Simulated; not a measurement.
# 1T-HfS2 bilayer (AA) in a perpendicular field, part 2 of 3

What dipole does a perpendicular field induce in the 1T-HfS2 bilayer (AA), and does the gap follow? A positive field points along +c.

Plane-wave DFT, RPBE-D3(BJ), built-in PAW.

So far. Step 2 (Relaxation): The lattice constant a goes from 3.640 to 3.432 Å.

### 3. Single point, field 0

A sawtooth potential applies the field, turning back in the middle of the vacuum. With the dipole correction the typed value is the field outside the slab. The induced dipole is small, so the SCF threshold is tight.

The cell differs from the one that the last finished run ended in (c 42.649 → 26.344 Å).

input.yaml

```yaml
crystal:
  lattice:
    - [3.4318328206, 0.0, 0.0]
    - [-1.7159164103, 2.9720544042, 0.0]
    - [0.0, 0.0, 26.3440715947]
  atoms:
    - { symbol: S, position: [0.6666666667, 0.3333333333, 0.3416328401] }
    - { symbol: Hf, position: [0.0, 0.0, 0.3986993805] }
    - { symbol: S, position: [0.3333333333, 0.6666666667, 0.4555156485] }
    - { symbol: S, position: [0.6666666667, 0.3333333333, 0.5444843515] }
    - { symbol: Hf, position: [0.0, 0.0, 0.6013006195] }
    - { symbol: S, position: [0.3333333333, 0.6666666667, 0.6583671599] }
kpoints:
  mp_grid: { grid: [18, 18, 1] }
  band_path:
    path: [[0, 0, 0], [0.5, 0, 0], [0.33333333, 0.33333333, 0], [0, 0, 0]]
    npoints: 16
hamiltonian:
  xc: rpbe
  dispersion: d3bj
scf:
  occupations: { method: fermi_dirac, width: 0.05 }
  convergence: { dr2_threshold: 1.0e-10 }
efield:
  axis: 3
  dipole_correction: true
  ramp_position: 0.97
  ramp_width: 0.06
  amplitude: 0
output:
  dos: { projected: true, e_range: [-6, 5] }
  bader: true
  write_potential: true
  write_density: true
  volumetric_format: npy
  elf: true
```

Command:

```
$ dft run input.yaml --threads 4 --pin off --max-ram 6144MiB --backend cpu --events-out ev --progress --plain --runs-dir out
```

Numbers of over 12 decimals in the logs are rounded to 6 here.

What it wrote:

```text
[...]
Crystal: 6 atoms, lattice volume = 268.699 Å³
Basis set: ecut = 420 eV, 5261 PW (Γ)
Bands: 46, of which v1, the nominal top of the filled ones, is band 38 counted from 1 (37 counted from 0)
Symmetry: 6 space group operations
k-points: 37 of 324 (time reversal used)
[...]
SCF iter   1: F=—  HF=-35108.916970 eV  |F-HF|=—  |Δ(HF+E_count)|=         —  Δρ=2.35e-3  dr2=3.46e-2  ethr=1.77e-3  p=0.000 e·Å  D=1.08e-13 V/Å  ΔV_dip=-0.00 eV  dr2_dipole=4.05e-8  V_vac-E_F(+/−)=5.56/5.56 eV  ⟨swp⟩=8.3  Hψ=7929  notcnv=0  defer=5
efield: sawtooth ramp at fractional position 0.9700 (set: `efield.ramp_position`, or a place that a band, a saddle search or an elastic batch's reference lends), width 0.0600; the density the first Hamiltonian is built on has a dipole p = 0.000 e·Å; the dipole correction subtracts the counter field D = 1.08e-13 V/Å, which shifts the + side's vacuum level by -0.00 eV against the − side's; the planar-averaged density in the ramp window peaks in size at 1.4e-5 e/Å³
[...]
SCF iter   2: F=—  HF=-35108.915503 eV  |F-HF|=—  |Δ(HF+E_count)|=   1.47e-3  Δρ=1.29e-3  dr2=8.67e-3  ethr=4.55e-5  p=0.000 e·Å  D=3.89e-5 V/Å  ΔV_dip=-0.00 eV  dr2_dipole=1.29e-7  V_vac-E_F(+/−)=5.65/5.65 eV  ⟨swp⟩=2.0  Hψ=3192  notcnv=0  defer=87
[...]
SCF iter  13: F=-35108.916311 eV  HF=-35108.916311 eV  |F-HF|=5.09e-11  |Δ(HF+E_count)|=  2.18e-11  Δρ=4.37e-8  dr2=1.01e-11  ethr=1.00e-12  p=-0.000 e·Å  D=-2.42e-8 V/Å  ΔV_dip=0.00 eV  dr2_dipole=2.13e-14  V_vac-E_F(+/−)=5.58/5.58 eV  ⟨swp⟩=3.0  Hψ=3958  notcnv=0
SCF 1 converged in 13 iterations: F = -35108.916311 eV  dr2 = 1.01e-11
[...]
NSCF: frozen V_eff on 49 k-points
efield: sawtooth ramp at fractional position 0.9700 (kept from the solve that this one continues, or follows in the run), width 0.0600; the density the first Hamiltonian is built on has a dipole p = -0.000 e·Å; the dipole correction subtracts the counter field D = -2.42e-8 V/Å, which shifts the + side's vacuum level by +0.00 eV against the − side's; the planar-averaged density in the ramp window peaks in size at 1.1e-7 e/Å³
WARN: The output density's exchange-correlation potential varies sharply where the density is thin. Do not read a vacuum level from v_tot or v_xc, or from such a field of the output density. On a cell that repeats whose density bears no net charge and no dipole along the vacuum's axis use v_es (v_loc + v_h of the components); under efield.dipole_correction with no amplitude use v_es + v_field, which holds any externa [...]
SCF converged after 13 iterations
Free energy (F): -35108.916311 eV
[...]
Internal energy: -35108.916186 eV  (E = F + TS)
E sigma→0 (E₀):  -35108.916249 eV
Entropy (-TS):   -0.000126 eV (-0.021 meV/atom)
Fermi energy:    1.938026 eV
Dipole field:    D = 0.000000 V/Å  (p = 0.000000 e·Å, saw-weighted, corrected)
Work function:   Φ+ = 5.5832 eV   Φ− = 5.5832 eV
Levels:          The Fermi level and band energies are counted from a zero that moves with the ramp; work functions are not
[...]
--- Band table (eV; the first three rows and the last of 37) ---
  k-point 0: bands = [... 34 lower, 1.4619, 1.4619, 1.7126, 1.7126, 3.6153, 3.6153, 3.6904, 3.6904, ... 4 higher]
  k-point 1: bands = [... 34 lower, 1.3011, 1.3351, 1.4281, 1.6043, 3.6219, 3.6947, 3.7540, 3.8360, ... 4 higher]
  k-point 2: bands = [... 34 lower, 0.7672, 1.0553, 1.2705, 1.3498, 3.5134, 3.5718, 4.1036, 4.1624, ... 4 higher]
  k-point 36: bands = [... 34 lower, -0.8551, -0.5885, -0.5885, -0.3270, 4.7174, 4.8715, 4.8948, 4.8948, ... 4 higher]
--- Bader charges: 6 sites ---
  site symbol  charge [e]  shift [e]
     0      S     -1.0454     0.0000
     1     Hf      2.0804     0.0001
     2      S     -1.0349     0.0000
     3      S     -1.0349     0.0000
     4     Hf      2.0804     0.0001
     5      S     -1.0454     0.0000
  estimated error of the sums over rays = 9.1e-4 e
```

Wall time 59 s (4 threads of Arm Neoverse N1, shared host); peak memory 0.88 GiB; 3.9 min of CPU time.

This step gave:

```
energy at zero smearing            : -35108.9162 eV
dipole along the normal            : 2.16e-7 e·Å
gap along the path                 : 0.5014 eV
smallest direct gap along the path : 1.494 eV
ionisation energy, upper face      : 5.809 eV
electron affinity, upper face      : 5.307 eV
gap, the smaller of path and mesh  : 0.5014 eV
```

Running mean over a fixed 2.8 Å (it still follows the layers) of the planar mean; the ramp of the sawtooth is left out. Electron's electrostatic potential energy less the Fermi level against z:

```csv
z (Å),electron's electrostatic potential energy less the Fermi level (eV)
4,5.58
5,5.58
6,5.55
7,4.85
8,0.958
9,-4.14
10,-8.44
11,-8.52
12,-4.59
13,-2.37
14,-3.09
15,-7.82
16,-8.68
17,-6.18
18,-0.577
19,3.78
20,5.49
21,5.58
22,5.58
23,5.58
```

The density of states has structure finer than the step of the table below, so its rows give means over 0.2 eV, whole bins alone (the curve runs from -6 to 2.27 eV). Peaks (eV: height): -4.65: 10.1, -3.93: 8.06, -3.30: 10.6, -3.24: 10.2, -3.08: 21.2, -2.94: 18.9, -1.51: 13.6.

Density of states against energy, zero at the Fermi level of the run, which the smearing sets inside the gap; means over each step:

```csv
energy (eV),density of states (states/eV a cell)
-5.8,2.16
-5.6,2.52
-5.4,3.17
-5.2,5.32
-5.0,2.20
-4.8,0.928
-4.6,6.75
-4.4,3.89
-4.2,4.03
-4.0,4.70
-3.8,3.38
-3.6,3.79
-3.4,4.98
-3.2,8.58
-3.0,14.6
-2.8,6.50
-2.6,4.47
-2.4,5.34
-2.2,4.29
-2.0,4.72
-1.8,5.04
-1.6,5.75
-1.4,5.24
-1.2,2.92
-1.0,1.95
-0.8,1.81
-0.6,1.26
-0.4,0.304
-0.2,0.0541
0.0,0
0.2,0.0271
0.4,0.917
0.6,1.64
0.8,1.77
1.0,1.94
1.2,2.15
1.4,2.44
1.6,3.44
1.8,3.13
2.0,2.02
```

Projected DOS per atom over height of the atomic layer and energy from the Fermi level. Layers: S Hf S S Hf S from below.

Ten even steps from '0' (0.00 states/eV) to '9' (1.77 states/eV), each cell a mean:
```
040040
170071
040040
030030
020020
000000
000000
101101
202202
414414
616616
615516
625526
756657
879978
433334
622226
533335
424424
125521
124421
012210
```
Columns: height of the atomic layer (Å) from 9 to 17.3 (not evenly spaced); rows upwards: energy from the Fermi level (eV) from -5.96 to 2.23.

Electronic bands along the path, in eV, zero at the Fermi level of the run, which the smearing sets inside the gap:

```csv
point,band 35,band 36,band 37,band 38,band 39,band 40,band 41,band 42
Γ,-0.48,-0.48,-0.23,-0.23,1.68,1.68,1.75,1.75
halfway,-1.65,-1.50,-1.17,-0.98,0.94,0.99,3.02,3.12
M,-2.52,-1.64,-1.50,-1.22,0.28,0.39,4.41,4.43
halfway,-2.91,-2.41,-2.19,-1.82,1.30,1.60,3.83,3.96
K,-2.79,-2.53,-2.53,-2.27,2.78,2.93,2.96,2.96
halfway,-2.24,-2.23,-1.44,-1.20,1.74,1.91,2.04,2.35
Γ,-0.48,-0.48,-0.23,-0.23,1.68,1.68,1.75,1.75
```

Valence density in the ca plane at fractional y = 0.000, with atoms of Hf within 0.2 Å of it. It is the smooth field of the valence electrons, not physical close to the nuclei.

Ten steps, logarithmic in the rise over the least value, from '0' (0 e/Å³) to '9' (31 e/Å³), each cell a mean:
```
00000000000000000000013798620000000015898510
00000000000000000000012465311000000112565311
00000000000000000001111122111100001111121111
00000000000000000001111111111110011111111111
00000000000000000001221101112110011211101112
00000000000000000001111111111110001111111111
00000000000000000000111243211100000111343211
00000000000000000000013687520000000014787410
00000000000000000000014899720000000015898520
```
Columns run along c (16.0 Å, from fractional 0.07 to 0.67 of the cell), rows up along a (3.4 Å). Atoms in or near the plane, at fractional coordinates: Hf at (0.40, 0.00), Hf at (0.60, 0.00).

ELF in the ca plane at fractional y = 0.000, with atoms of Hf within 0.2 Å of it. It is the smooth field of the valence electrons, not physical close to the nuclei.

Ten even steps from '0' (0.00) to '9' (0.83), each cell a mean:
```
00000000000000000001104999820100001116999611
00000000000000000123422687413420013423787324
00000000000000001367873222258851147863121368
00000000000000013689997422589972169996313689
00000000000000013689998523699973169997424799
00000000000000002578986211379862158985212489
00000000000000000245652354236641025642454236
00000000000000000011213899721210002214999512
00000000000000000000005999930000000017999710
```
Columns run along c (16.0 Å, from fractional 0.07 to 0.67 of the cell), rows up along a (3.4 Å). Atoms in or near the plane, at fractional coordinates: Hf at (0.40, 0.00), Hf at (0.60, 0.00).

Electrostatic potential energy in the ca plane at fractional y = 0.000, with atoms of Hf within 0.2 Å of it. With pseudopotentials it is smooth inside the atoms' cores, unlike the true potential.

Ten even steps from '0' (-38 eV) to '9' (8 eV), each cell a mean:
```
99999999999999999999873000058999999862000268
99999999999999999999986211478999999875101578
99999999999999999999887666788899999887656788
99999999999999999998888888888889998888888888
99999999999999999998788888887889998788888887
99999999999999999998888777888899998888777888
99999999999999999999987533578999999886434688
99999999999999999999974000268999999873000378
99999999999999999999873010058999999861010168
```
Columns run along c (16.0 Å, from fractional 0.07 to 0.67 of the cell; values clipped at the 3rd and 97th percentile), rows up along a (3.4 Å). Atoms in or near the plane, at fractional coordinates: Hf at (0.40, 0.00), Hf at (0.60, 0.00).

The gap is 0.50 eV, with the valence edge 5.81 eV and the conduction edge 5.31 eV under the upper vacuum level. Spin-orbit coupling, left out in this run, matters for the bands of elements this heavy.

### 4. Single point, field 0.03 V/Å

Edit input.yaml of step 3 so:

```diff
@@ -28,6 +28,4 @@
   ramp_width: 0.06
-  amplitude: 0
+  amplitude: 0.03
 output:
-  dos: { projected: true, e_range: [-6, 5] }
-  bader: true
   write_potential: true
@@ -35,2 +33 @@
   volumetric_format: npy
-  elf: true
```

What it wrote:

```text
[...]
Crystal: 6 atoms, lattice volume = 268.699 Å³
Basis set: ecut = 420 eV, 5261 PW (Γ)
Bands: 46, of which v1, the nominal top of the filled ones, is band 38 counted from 1 (37 counted from 0)
Symmetry: 6 space group operations
k-points: 37 of 324 (time reversal used)
[...]
k-point 0: bands = [... 34 lower, 1.4616, 1.4616, 1.7129, 1.7129, 3.6144, 3.6144, 3.6912, 3.6912, ... 4 higher]
  k-point 1: bands = [... 34 lower, 1.3008, 1.3348, 1.4284, 1.6046, 3.6210, 3.6955, 3.7532, 3.8368, ... 4 higher]
  k-point 2: bands = [... 34 lower, 0.7673, 1.0551, 1.2706, 1.3500, 3.5123, 3.5729, 4.1025, 4.1634, ... 4 higher]
  k-point 36: bands = [... 34 lower, -0.8490, -0.5904, -0.5862, -0.3269, 4.7170, 4.8719, 4.8926, 4.8968, ... 4 higher]
[key lines of the parts left out:]
SCF converged after 16 iterations
Free energy (F): -35108.916557 eV
Fermi energy:    1.937911 eV
Dipole field:    D = 0.011055 V/Å  (p = 0.016415 e·Å, saw-weighted, corrected)
```

Run time: 46 s. Hardware: 4 threads; peak memory 0.84 GiB.

The dipole is 0.0164 e·Å, and the gap 0.501 eV.

### 5. Single point, field -0.03 V/Å

Edit input.yaml of step 4 so:

```diff
@@ -28,3 +28,3 @@
   ramp_width: 0.06
-  amplitude: 0.03
+  amplitude: -0.03
 output:
```

What it wrote:

```text
[...]
Crystal: 6 atoms, lattice volume = 268.699 Å³
Basis set: ecut = 420 eV, 5261 PW (Γ)
Bands: 46, of which v1, the nominal top of the filled ones, is band 38 counted from 1 (37 counted from 0)
Symmetry: 6 space group operations
k-points: 37 of 324 (time reversal used)
[...]
k-point 0: bands = [... 34 lower, 1.4616, 1.4616, 1.7129, 1.7129, 3.6144, 3.6144, 3.6912, 3.6912, ... 4 higher]
  k-point 1: bands = [... 34 lower, 1.3008, 1.3348, 1.4284, 1.6046, 3.6210, 3.6955, 3.7532, 3.8368, ... 4 higher]
  k-point 2: bands = [... 34 lower, 0.7673, 1.0551, 1.2706, 1.3500, 3.5123, 3.5729, 4.1025, 4.1634, ... 4 higher]
  k-point 36: bands = [... 34 lower, -0.8490, -0.5904, -0.5862, -0.3269, 4.7170, 4.8719, 4.8926, 4.8968, ... 4 higher]
[key lines of the parts left out:]
SCF converged after 16 iterations
Free energy (F): -35108.916557 eV
Fermi energy:    1.937912 eV
Dipole field:    D = -0.011055 V/Å  (p = -0.016415 e·Å, saw-weighted, corrected)
```

The job ended after 46 s (4 threads; peak memory 0.83 GiB; 2.9 min of CPU time).

The dipole is -0.0164 e·Å, and the gap 0.501 eV.

### 6. Atoms held, field 0.15 V/Å

Edit input.yaml of step 5 so:

```diff
@@ -28,3 +28,3 @@
   ramp_width: 0.06
-  amplitude: -0.03
+  amplitude: 0.15
 output:
```

What it wrote:

```text
[...]
Crystal: 6 atoms, lattice volume = 268.699 Å³
Basis set: ecut = 420 eV, 5261 PW (Γ)
Bands: 46, of which v1, the nominal top of the filled ones, is band 38 counted from 1 (37 counted from 0)
Symmetry: 6 space group operations
k-points: 37 of 324 (time reversal used)
[...]
k-point 0: bands = [... 34 lower, 1.4545, 1.4545, 1.7186, 1.7186, 3.5975, 3.5975, 3.7069, 3.7069, ... 4 higher]
  k-point 1: bands = [... 34 lower, 1.2948, 1.3282, 1.4357, 1.6099, 3.6039, 3.7111, 3.7371, 3.8516, ... 4 higher]
  k-point 2: bands = [... 34 lower, 0.7703, 1.0490, 1.2715, 1.3548, 3.4924, 3.5914, 4.0827, 4.1820, ... 4 higher]
  k-point 36: bands = [... 34 lower, -0.8295, -0.5951, -0.5732, -0.3252, 4.7071, 4.8806, 4.8806, 4.9012, ... 4 higher]
[key lines of the parts left out:]
SCF converged after 16 iterations
Free energy (F): -35108.922466 eV
Fermi energy:    1.935352 eV
Dipole field:    D = 0.055264 V/Å  (p = 0.082063 e·Å, saw-weighted, corrected)
```

It took 47 s on 4 threads; peak memory 0.84 GiB; 2.9 min of CPU time.

The dipole is 0.0821 e·Å, and the gap 0.483 eV.

### 7. Single point, field 0.25 V/Å

Edit input.yaml of step 6 so:

```diff
@@ -28,3 +28,3 @@
   ramp_width: 0.06
-  amplitude: 0.15
+  amplitude: 0.25
 output:
```

What it wrote:

```text
[...]
Crystal: 6 atoms, lattice volume = 268.699 Å³
Basis set: ecut = 420 eV, 5261 PW (Γ)
Bands: 46, of which v1, the nominal top of the filled ones, is band 38 counted from 1 (37 counted from 0)
Symmetry: 6 space group operations
k-points: 37 of 324 (time reversal used)
[...]
k-point 0: bands = [... 34 lower, 1.4423, 1.4423, 1.7284, 1.7284, 3.5749, 3.5749, 3.7272, 3.7272, ... 4 higher]
  k-point 1: bands = [... 34 lower, 1.2855, 1.3165, 1.4476, 1.6190, 3.5812, 3.7152, 3.7309, 3.8713, ... 4 higher]
  k-point 2: bands = [... 34 lower, 0.7757, 1.0382, 1.2731, 1.3632, 3.4679, 3.6131, 4.0584, 4.2039, ... 4 higher]
  k-point 36: bands = [... 34 lower, -0.8192, -0.5960, -0.5577, -0.3222, 4.6909, 4.8672, 4.8944, 4.9007, ... 4 higher]
[key lines of the parts left out:]
SCF converged after 16 iterations
Free energy (F): -35108.933408 eV
Fermi energy:    1.931483 eV
Dipole field:    D = 0.092129 V/Å  (p = 0.136804 e·Å, saw-weighted, corrected)
```

It took 47 s on 4 threads; peak memory 0.84 GiB.

The dipole is 0.137 e·Å, and the gap 0.454 eV.

### 8. Atoms held, field -0.25 V/Å

Edit input.yaml of step 7 so:

```diff
@@ -28,4 +28,6 @@
   ramp_width: 0.06
-  amplitude: 0.25
+  amplitude: -0.25
 output:
+  dos: { projected: true, e_range: [-6, 5] }
+  bader: true
   write_potential: true
@@ -33 +35,2 @@
   volumetric_format: npy
+  elf: true
```

What it wrote:

```text
[...]
Crystal: 6 atoms, lattice volume = 268.699 Å³
Basis set: ecut = 420 eV, 5261 PW (Γ)
Bands: 46, of which v1, the nominal top of the filled ones, is band 38 counted from 1 (37 counted from 0)
Symmetry: 6 space group operations
k-points: 37 of 324 (time reversal used)
[...]
k-point 36: bands = [... 34 lower, -0.8192, -0.5960, -0.5577, -0.3222, 4.6909, 4.8672, 4.8944, 4.9007, ... 4 higher]
--- Bader charges: 6 sites ---
  site symbol  charge [e]  shift [e]
     0      S     -1.0345     0.0001
     1     Hf      2.0809     0.0001
     2      S     -1.0388     0.0000
     3      S     -1.0310     0.0000
     4     Hf      2.0797     0.0001
     5      S     -1.0562     0.0000
  estimated error of the sums over rays = 9.2e-4 e
[key lines of the parts left out:]
SCF converged after 16 iterations
Free energy (F): -35108.933408 eV
Fermi energy:    1.931483 eV
Dipole field:    D = -0.092125 V/Å  (p = -0.136798 e·Å, saw-weighted, corrected)
```

Run time: 65 s. Hardware: 4 threads; peak memory 0.86 GiB.

The dipole is -0.137 e·Å, and the gap 0.454 eV.

### 9. Response, atoms held

This step: plane-wave DFT, RPBE-D3(BJ), built-in PAW; response to a field along the normal, atoms held.

The dipoles give the slope, and the difference of two potentials shows where the field is screened.

Numbers from this step:

```
equivalent conductor thickness p/(ε₀AE) : 9.707 Å
distance between the outer atoms        : 8.344 Å
```

Table of dipole of the cell by applied field:

```csv
applied field (V/Å),dipole of the cell (e·Å)
-0.250,-0.137
-0.030,-0.0164
0.000,2.2e-7
0.030,0.0164
0.150,0.0821
0.250,0.137
```

Local field over the applied field, running mean. From the potentials at -0.03 and 0.03 V/Å; running mean over 2.5 Å. Local field over applied field against z:

```csv
z (Å),local field over applied field
4.5,0.999
5.0,0.997
5.5,0.992
6.0,0.976
6.5,0.934
7.0,0.839
7.5,0.683
8.0,0.505
8.5,0.328
9.0,0.180
9.5,0.0912
10.0,0.0582
10.5,0.0468
11.0,0.0505
11.5,0.0695
12.0,0.107
12.5,0.146
13.0,0.162
13.5,0.160
14.0,0.135
14.5,0.0941
15.0,0.0616
15.5,0.0477
16.0,0.0489
16.5,0.0648
17.0,0.112
17.5,0.221
18.0,0.382
18.5,0.561
19.0,0.736
19.5,0.876
20.0,0.952
20.5,0.983
21.0,0.994
21.5,0.998
22.0,0.999
```

Electrons, planar mean, per unit field. Table of induced electron density by z:

z (Å), induced electron density (e/Å³ per V/Å) and a bar from the least value:
```
      4.5    0.00000 ##############
      5.0    0.00001 ##############
      5.5    0.00003 ###############
      6.0    0.00011 ###############
      6.5    0.00032 ################
      7.0    0.00084 ##################
      7.5    0.00213 #######################
      8.0    0.00379 ##############################
      8.5    0.00268 #########################
      9.0    0.00055 #################
      9.5    0.00037 ################
     10.0   -0.00065 ############
     10.5    0.00008 ###############
     11.0    0.00059 #################
     11.5   -0.00013 ##############
     12.0   -0.00044 #############
     12.5   -0.00163 ########
     13.0   -0.00084 ###########
     13.5    0.00143 ####################
     14.0    0.00125 ####################
     14.5    0.00038 ################
     15.0   -0.00016 ##############
     15.5   -0.00049 ############
     16.0    0.00017 ###############
     16.5    0.00048 ################
     17.0   -0.00058 ############
     17.5   -0.00083 ###########
     18.0   -0.00349 
     18.5   -0.00339 
     19.0   -0.00162 ########
     19.5   -0.00062 ############
     20.0   -0.00023 #############
     20.5   -0.00008 ##############
     21.0   -0.00002 ##############
     21.5   -0.00001 ##############
     22.0    0.00000 ##############
```

The smaller of the gaps on the path and on the k-mesh, counted as 0 under 0.03 eV. Gap against applied field:

```csv
applied field (V/Å),gap (eV)
-0.250,0.454
-0.030,0.501
0.000,0.501
0.030,0.501
0.150,0.483
0.250,0.454
```

By hand: between -0.03 and 0.03 V/Å the dipole changes by 0.03283 e·Å, a slope of 0.5472 e·Å²/V. A perfect conductor of thickness t has p = ε₀AEt, so t = 180.95 × 0.5472 / 10.200 = 9.71 Å (e/ε₀ = 180.95 V·Å, A in Å²).

The induced dipole is that of a conductor 9.71 Å thick.

[end of part 2 of 3]

[Logs are printed without paths, hosts, clocks, repeated set-up lines and the standing remarks that a program may print on its own settings, such as how far it seeks lower states.]

[Hosts, paths, dates, database ids (printed as entryN), source tags and the programs' standing remarks are cut or masked in the printed files.]

[Maps of the electrostatic potential energy from the program leave out the sawtooth potential of an applied field or a dipole correction, so their vacuum need not be flat; planar profiles and work functions include it.]

[The density of states shown here was stored with 400 of the rows of the run's finer table, so its peaks can read low, often by over a quarter, or be missed, and its means over a window can be off by a tenth or more.]
